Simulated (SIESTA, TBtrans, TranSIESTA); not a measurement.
# Transport through 3 Al atoms in a Si chain, part 4 of 4

Aim: the current through 3 Al atoms in a Si chain as the bias grows, with the potential solved under bias. The current runs along the third cell vector; the first and last atoms are layers of the leads.

SIESTA 5.4.2, TranSIESTA 5.4.2 and TBtrans 5.4.2; PBE, numerical atomic orbitals (DZP), PseudoDojo norm-conserving files converted to PSML; Green functions with half-infinite leads (the session's first sound run).

So far, transmission at the Fermi level: step 4 (transmission at zero bias) 2.29; step 6 (bias 0.2 V) 2.30; step 8 (bias 0.4 V) 2.33; step 10 (bias 0.6 V) 2.37.

**12. Transmission and current under bias, bias 0.8 V**

This step: PBE, numerical atomic orbitals (DZP), PseudoDojo norm-conserving files converted to PSML; open system by non-equilibrium Green functions (TBtrans 5.4.2).

Contents of TBT.fdf:

```
TS.Voltage 0.8 eV
%block TBT.k
  1 0 0 0.0
  0 1 0 0.0
  0 0 1 0.0
%endblock TBT.k
%block TBT.Contour.line
  from -2.0125 eV to 2.0125 eV
  delta 0.025 eV
  method mid-rule
%endblock TBT.Contour.line
TBT.T.Bulk true
TBT.DOS.Gf true
TBT.T.Eig 3
TBT.Elecs.Eta 0.0001 eV
TBT.DOS.A true
TBT.Current.Orb true
%include DEV.fdf
```

On the command line:

```
$ OMP_NUM_THREADS=1 mpirun -n 2 tbtrans TBT.fdf > main.tbt0.8.out
```

The log of the run:

```text
[set-up: chosen lines alone; mixer, timer, moment and ruler lines and repeats of a warning are left out throughout]
                           *  WELCOME TO TBtrans  *
reinit: Reading from file TBT.fdf
reinit: System Label: DEV
tbt: Number of transport k-points = 1
tbt: Electronic temperature (reference)             =  300.0000 K
tbt: Voltage                                        =    0.8000 Volts
tbt:           >> Electrodes <<
tbt: >> Left
tbt:   Chemical shift                               =    0.400000 eV
tbt:   Electronic temperature                       =  300.000000 K
[...]
tbt:   Electronic temperature                       =  300.000000 K
tbt:   Electrode self-energy imaginary Eta          =  0.1000E-03 eV
ts:              >> TBtrans contour <<
 Left principal cell is perfect!
 Right principal cell is perfect!
Region (7): [A]-device
  [ 5 -- 11 ]
  [ 1 -- 4 ]
  [ 5 -- 8 ]
  [ 12 -- 15 ]
  [ 8 -- 11 ]
Region (3): [TRI] device region
tbt: [memory] sum of electrode and sparse: 837.496 kB
tbt: Estimated file size of DEV.TBT.nc: 3.984 MB
[...]
Currents (ensure entire Fermi function window):
Left -> Right, V [V] / I [A]: 0.800000     V / 0.655027E-04 A
Left -> Right, V [V] / P [W]: 0.800000     V / -.226791E-04 W
```

Run time: 2.2 s. Hardware: 2 MPI ranks of Intel Xeon Platinum 8559C (Emerald Rapids), shared host; peak memory 0.2 GiB.

One spin; bias 0.8 V; set to 0 where a lead has no channel. Table of transmission by energy, zero at the mean Fermi level:

energy (eV), transmission and a bar:
```
   -2.000       0.00 
   -1.900       0.00 
   -1.800       0.00 
   -1.700       0.00 
   -1.600       0.00 
   -1.500       0.00 
   -1.400       0.00 
   -1.300       0.00 
   -1.200       0.00 
   -1.100       0.00 
   -1.000       0.00 
   -0.900       0.04 
   -0.800       0.08 #
   -0.700       0.14 #
   -0.600       0.23 ##
   -0.500       0.50 #####
   -0.400       0.84 #########
   -0.300       1.28 #############
   -0.200       1.77 ##################
   -0.100       2.18 ######################
    0.000       2.41 #########################
    0.100       2.51 ##########################
    0.200       2.54 ##########################
    0.300       2.54 ##########################
    0.400       2.54 ##########################
    0.500       2.54 ##########################
    0.600       2.55 ##########################
    0.700       2.56 ##########################
    0.800       2.57 ##########################
    0.900       2.59 ##########################
    1.000       2.61 ###########################
    1.100       2.63 ###########################
    1.200       2.66 ###########################
    1.300       2.69 ###########################
    1.400       2.72 ############################
    1.500       2.76 ############################
    1.600       2.80 #############################
    1.700       2.84 #############################
    1.800       2.88 #############################
    1.900       2.91 ##############################
    2.000       2.94 ##############################
```

The current is 131 μA for both spins, so I/V is 2.11 G0. TBtrans prints one spin, half of that.

**13. The open system under bias, bias 1 V**

This step: PBE, numerical atomic orbitals (DZP), PseudoDojo norm-conserving files converted to PSML; open system by non-equilibrium Green functions (TranSIESTA 5.4.2).

The bias moves on to 1 V from the last converged density.

Contents of DEV.fdf:

```
SystemLabel DEV
NumberOfAtoms 15
NumberOfSpecies 2
%block ChemicalSpeciesLabel
  1 14 Si
  2 13 Al
%endblock ChemicalSpeciesLabel
LatticeConstant 1.0 Ang
%block LatticeVectors
  9.000000 0.000000 0.000000
  0.000000 9.000000 0.000000
  0.000000 0.000000 33.547800
%endblock LatticeVectors
AtomicCoordinatesFormat Ang
%block AtomicCoordinatesAndAtomicSpecies
  4.500000 4.500000 1.100000 1
  4.500000 4.500000 3.300000 1
  4.500000 4.500000 5.500000 1
  4.500000 4.500000 7.700000 1
  4.500000 4.500000 9.900000 1
  4.500000 4.500000 12.100000 1
  4.500000 4.500000 14.373900 2
  4.500000 4.500000 16.773900 2
  4.500000 4.500000 19.173900 2
  4.500000 4.500000 21.447800 1
  4.500000 4.500000 23.647800 1
  4.500000 4.500000 25.847800 1
  4.500000 4.500000 28.047800 1
  4.500000 4.500000 30.247800 1
  4.500000 4.500000 32.447800 1
%endblock AtomicCoordinatesAndAtomicSpecies
XC.Functional GGA
XC.Authors PBE
PAO.BasisSize DZP
PAO.EnergyShift 0.01 Ry
PAO.SplitNorm 0.15
Mesh.Cutoff 250 Ry
ElectronicTemperature 300 K
Spin non-polarized
MaxSCFIterations 120
SCF.MustConverge true
SCF.DM.Tolerance 0.002
SCF.H.Tolerance 0.03 eV
TS.SCF.DM.Tolerance 0.0001
TS.SCF.H.Tolerance 3.675e-04 Ry
SCF.Mixer.Method Pulay
SCF.Mixer.Weight 0.1
SCF.Mixer.History 4
WriteMullikenPop 1
%block kgrid.MonkhorstPack
  1 0 0 0.0
  0 1 0 0.0
  0 0 5 0.0
%endblock kgrid.MonkhorstPack
%block TS.Elecs
  Left
  Right
%endblock TS.Elecs
%block TS.Elec.Left
  HS ELEC.TSHS
  chemical-potential Left
  semi-inf-direction -A3
  electrode-position 1
  bulk true
  Eta 0.0001 eV
  Out-of-core true
  tbt.Out-of-core false
%endblock TS.Elec.Left
%block TS.Elec.Right
  HS ELEC.TSHS
  chemical-potential Right
  semi-inf-direction +A3
  electrode-position end -1
  bulk true
  Eta 0.0001 eV
  Out-of-core true
  tbt.Out-of-core false
%endblock TS.Elec.Right
%block TS.ChemPots
  Left
  Right
%endblock TS.ChemPots
%block TS.ChemPot.Left
  mu V/2
  contour.eq
    begin
      C-Left
      T-Left
    end
%endblock TS.ChemPot.Left
%block TS.Contour.C-Left
  part circle
  from -30.0 eV + V/2 to -10 kT + V/2
  points 25
  method g-legendre
%endblock TS.Contour.C-Left
%block TS.Contour.T-Left
  part tail
  from prev to inf
  points 10
  method g-fermi
%endblock TS.Contour.T-Left
%block TS.ChemPot.Right
  mu -V/2
  contour.eq
    begin
      C-Right
      T-Right
    end
%endblock TS.ChemPot.Right
%block TS.Contour.C-Right
  part circle
  from -30.0 eV - V/2 to -10 kT - V/2
  points 25
  method g-legendre
%endblock TS.Contour.C-Right
%block TS.Contour.T-Right
  part tail
  from prev to inf
  points 10
  method g-fermi
%endblock TS.Contour.T-Right
TS.Elecs.Neglect.Principal true
TS.Contours.Eq.Pole 2.5 eV
%block TS.Contours.nEq
  neq
%endblock TS.Contours.nEq
%block TS.Contour.nEq.neq
  part line
  from -|V|/2 - 5 kT to |V|/2 + 5 kT
  delta 0.02 eV
  method mid-rule
%endblock TS.Contour.nEq.neq
SaveElectrostaticPotential true
DM.UseSaveDM true
SolutionMethod transiesta
TS.Voltage 1.0 eV
TS.SCF.dQ.Converge false
TS.Contours.nEq.Eta 0.005 eV
```

On the command line:

```
$ OMP_NUM_THREADS=1 mpirun -n 2 siesta DEV.fdf > main.scf1.out
```

The log of the run:

```text
[...]
initatomlists: Number of atoms, orbitals, and projectors:     15   195   270
siesta: k-grid: Number of k-points = 3
ts: Voltage                                         =    1.0000 Volts
Attempting to read DM, EDM from TSDE file... Succeeded...
InitMesh: MESH = 90 x 90 x 320 = 2592000
[...]
iscf     Eharris(eV)        E_KS(eV)     FreeEng(eV)     dDmax    Ef(eV) dHmax(eV)
[...]
ts-scf:   10    -1968.909232    -1968.909152    -1968.909152  0.000234 -4.755412  0.002704
ts-q:    23.680    14.652     1.291    14.652     1.361 -0.103E-01
[...]
ts-q:    23.680    14.652     1.291    14.652     1.361 -0.106E-01
ts-scf:   13    -1968.906413    -1968.906748    -1968.906748  0.000086 -4.755412  0.001566
[...]
SCF Convergence by DM+H criterion
max |DM_out - DM_in|         :     0.0000861618
max |H_out - H_in|      (eV) :     0.0015663758
     Q(TS) - Q(dev)          :    -0.0105653553
SCF cycle converged after 13 iterations
Total charge                  [Q]  :     56.98943
Excess charge                [dQ]  : -1.05654E-02
siesta:         Total =   -1535.060860
siesta:         Fermi =      -4.755412
dhscf: Vacuum level (max, mean) =    0.462661   -0.217639 eV
Job completed
```

The job ended after 35 s (2 MPI ranks; peak memory 0.76 GiB).

Electrostatic, mean over the points within 1.5 Å of the atoms' projections. Table of potential energy less that at 0 V, bias 1 V by z:

z (Å), potential energy less that at 0 V, bias 1 V (eV) and a bar from the least value:
```
        0      0.500 ##############################
        1      0.480 #############################
        2      0.459 #############################
        3      0.439 ############################
        4      0.420 ############################
        5      0.406 ###########################
        6      0.406 ###########################
        7      0.447 ############################
        8      0.485 ##############################
        9      0.253 #######################
       10      0.123 ###################
       11      0.134 ###################
       12      0.172 ####################
       13      0.070 #################
       14      0.051 #################
       15     -0.067 #############
       16      0.004 ###############
       17     -0.071 #############
       18     -0.153 ###########
       19     -0.258 ########
       20     -0.317 ######
       21     -0.161 ##########
       22     -0.096 ############
       23     -0.061 #############
       24     -0.281 #######
       25     -0.467 #
       26     -0.515 
       27     -0.456 ##
       28     -0.433 ##
       29     -0.434 ##
       30     -0.443 ##
       31     -0.457 ##
       32     -0.474 #
       33     -0.493 #
```

The open region is not held to a fixed charge; it ends 0.011 electron under neutrality, which is small. Over a third of the bias falls in the electrode layers or within 2 Å of them; a longer scattering region was not tried.

**14. The series together**

Results by setting:

```
bias (V)  excess charge of the open region (e)
     0.2                               0.00309
     0.4                                0.0011
     0.6                               -0.0021
     0.8                              -0.00587
       1                               -0.0106
```

The potential energy less that at 0 V (0.2) oscillates, so the rows of the table below give means over windows of 6.08 Å about each position, cut where the curve ends. Its maxima inside the range that stand out by 2 % of the span (Å: eV): 7.8: 0.101, 11.5: 0.0220, 13.9: 0.0260, 16.0: 0.0187, 21.2: -0.00590, 28.3: -0.0837. Its minima: 5.3: 0.0819, 10.8: 0.0177, 12.7: 0.00348, 15.1: 0.0110, 19.6: -0.0414, 25.8: -0.102.

The runs together. Table of potential energy less that at 0 V by z; means over each step:

| z (Å) | 0.2 (eV) | 0.4 (eV) | 0.6 (eV) | 0.8 (eV) | 1 (eV) |
| --- | --- | --- | --- | --- | --- |
| 3.04 | 0.0887 | 0.177 | 0.265 | 0.353 | 0.442 |
| 9.12 | 0.0582 | 0.114 | 0.171 | 0.228 | 0.285 |
| 15.20 | 0.00631 | 0.00705 | 0.00259 | -0.00284 | -0.0123 |
| 21.28 | -0.0250 | -0.0528 | -0.0899 | -0.134 | -0.189 |
| 27.36 | -0.0880 | -0.176 | -0.268 | -0.360 | -0.454 |
| 33.44 | -0.0941 | -0.188 | -0.283 | -0.378 | -0.473 |

**15. Transmission and current under bias, bias 1 V**

This step: PBE, numerical atomic orbitals (DZP), PseudoDojo norm-conserving files converted to PSML; open system by non-equilibrium Green functions (TBtrans 5.4.2).

Edit TBT.fdf of step 12 so:

```diff
@@ -1,2 +1,2 @@
-TS.Voltage 0.8 eV
+TS.Voltage 1.0 eV
 %block TBT.k
```

On the command line:

```
$ OMP_NUM_THREADS=1 mpirun -n 2 tbtrans TBT.fdf > main.tbt1.out
```

The log of the run:

```text
[set-up: chosen lines alone; mixer, timer, moment and ruler lines and repeats of a warning are left out throughout]
                           *  WELCOME TO TBtrans  *
reinit: Reading from file TBT.fdf
reinit: System Label: DEV
tbt: Number of transport k-points = 1
tbt: Electronic temperature (reference)             =  300.0000 K
tbt: Voltage                                        =    1.0000 Volts
tbt:           >> Electrodes <<
tbt: >> Left
tbt:   Chemical shift                               =    0.500000 eV
tbt:   Electronic temperature                       =  300.000000 K
[...]
tbt:   Electronic temperature                       =  300.000000 K
tbt:   Electrode self-energy imaginary Eta          =  0.1000E-03 eV
ts:              >> TBtrans contour <<
 Left principal cell is perfect!
 Right principal cell is perfect!
Region (7): [A]-device
  [ 5 -- 11 ]
  [ 1 -- 4 ]
  [ 5 -- 8 ]
  [ 12 -- 15 ]
  [ 8 -- 11 ]
Region (3): [TRI] device region
tbt: [memory] sum of electrode and sparse: 837.496 kB
tbt: Estimated file size of DEV.TBT.nc: 3.984 MB
[...]
Currents (ensure entire Fermi function window):
Left -> Right, V [V] / I [A]:  1.00000     V / 0.790163E-04 A
Left -> Right, V [V] / P [W]:  1.00000     V / -.326913E-04 W
```

Run time: 2.2 s. Hardware: 2 MPI ranks; peak memory 0.2 GiB.

One spin; bias 1 V; set to 0 where a lead has no channel. Transmission against energy, zero at the mean Fermi level:

energy (eV), transmission and a bar:
```
   -2.000       0.00 
   -1.900       0.00 
   -1.800       0.00 
   -1.700       0.00 
   -1.600       0.00 
   -1.500       0.00 
   -1.400       0.00 
   -1.300       0.00 
   -1.200       0.00 
   -1.100       0.00 
   -1.000       0.00 
   -0.900       0.00 
   -0.800       0.06 #
   -0.700       0.14 #
   -0.600       0.24 ##
   -0.500       0.41 ####
   -0.400       0.84 #########
   -0.300       1.34 ##############
   -0.200       1.86 ###################
   -0.100       2.26 #######################
    0.000       2.46 #########################
    0.100       2.53 ##########################
    0.200       2.54 ##########################
    0.300       2.54 ##########################
    0.400       2.55 ##########################
    0.500       2.56 ##########################
    0.600       2.58 ##########################
    0.700       2.60 ##########################
    0.800       2.61 ###########################
    0.900       2.63 ###########################
    1.000       2.64 ###########################
    1.100       2.66 ###########################
    1.200       2.68 ###########################
    1.300       2.71 ############################
    1.400       2.74 ############################
    1.500       2.78 ############################
    1.600       2.81 #############################
    1.700       2.85 #############################
    1.800       2.89 #############################
    1.900       2.92 ##############################
    2.000       2.94 ##############################
```

The current is 158 μA for both spins, so I/V is 2.04 G0. TBtrans prints one spin, half of that. By hand: Landauer's sum over the window from -0.5 to 0.5 eV: T at five even points is 0.411, 1.61, 2.46, 2.54, 2.56, Simpson's rule gives a mean of 2.04, and I ≈ 77.48 µS × 2.04 × 1 V = 158 μA, with sharp Fermi edges.

**16. Side by side**

Results by setting:

```csv
bias (V),"current (A, both spins)"
0.2,3.50e-5
0.4,6.89e-5
0.6,1.01e-4
0.8,1.31e-4
1,1.58e-4
```

The runs together. Transmission against energy, zero at the mean Fermi level:

| energy (eV) | 0.2 | 0.4 | 0.6 | 0.8 | 1 |
| --- | --- | --- | --- | --- | --- |
| -2.000 | 0 | 0 | 0 | 0 | 0 |
| -1.800 | 0 | 0 | 0 | 0 | 0 |
| -1.600 | 0 | 0 | 0 | 0 | 0 |
| -1.400 | 0 | 0 | 0 | 0 | 0 |
| -1.200 | 0.0114 | 0 | 0 | 0 | 0 |
| -1.000 | 0.0244 | 0.0290 | 0.0377 | 0 | 0 |
| -0.800 | 0.105 | 0.0688 | 0.0755 | 0.0812 | 0.0615 |
| -0.600 | 0.307 | 0.308 | 0.295 | 0.231 | 0.240 |
| -0.400 | 0.739 | 0.771 | 0.812 | 0.845 | 0.837 |
| -0.200 | 1.56 | 1.61 | 1.69 | 1.77 | 1.86 |
| 0.000 | 2.30 | 2.33 | 2.37 | 2.41 | 2.46 |
| 0.200 | 2.51 | 2.52 | 2.53 | 2.54 | 2.54 |
| 0.400 | 2.50 | 2.51 | 2.52 | 2.54 | 2.55 |
| 0.600 | 2.48 | 2.50 | 2.52 | 2.55 | 2.58 |
| 0.800 | 2.50 | 2.52 | 2.54 | 2.57 | 2.61 |
| 1.000 | 2.55 | 2.56 | 2.58 | 2.61 | 2.64 |
| 1.200 | 2.61 | 2.62 | 2.64 | 2.66 | 2.68 |
| 1.400 | 2.69 | 2.69 | 2.71 | 2.72 | 2.74 |
| 1.600 | 2.77 | 2.78 | 2.79 | 2.80 | 2.81 |
| 1.800 | 2.86 | 2.86 | 2.87 | 2.88 | 2.89 |
| 2.000 | 2.93 | 2.93 | 2.93 | 2.94 | 2.94 |

**17. The I-V curve**

This step: PBE, numerical atomic orbitals (DZP), PseudoDojo norm-conserving files converted to PSML; open system by non-equilibrium Green functions (SIESTA post-processed).

The currents of all voltages are gathered, beside the estimate that a fixed zero-bias T(E) would give.

Current through one cell, both spins against bias:

```csv
bias (V),self-consistent (μA),from the zero-bias transmission (μA)
0.000,0,0
0.200,35.0,34.8
0.400,68.9,67.6
0.600,101,97.2
0.800,131,124
1.000,158,148
```

**18. Summary of results**

```json
{
  "conductance, first run": "2.27 G₀",
  "current at 1 V, first run": "158 μA"
}
```

In words: The junction conducts 2.27 G0 at zero bias and carries 158 μA at 1 V. The junction passes 76 % of what the lead's channels allow. At 1 V the self-consistent current is 1.1 times what the zero-bias transmission gives. The geometry stands as built, unrelaxed; at zero bias the first case bears forces up to 0.65 eV/Å on atoms away from the electrode layers. The leads are evenly spaced chains of single atoms, an idealisation: real ones can dimerise or buckle, and some carry moments.

[Logs are printed without paths, hosts, clocks, repeated set-up lines and the standing remarks that a program may print on its own settings, such as how far it seeks lower states.]

[Hosts, paths, dates, database ids (printed as entryN), source tags and the programs' standing remarks are cut or masked in the printed files.]

[The hand estimate by Mott's formula is printed only where it lies within 25 % of the full integral.]
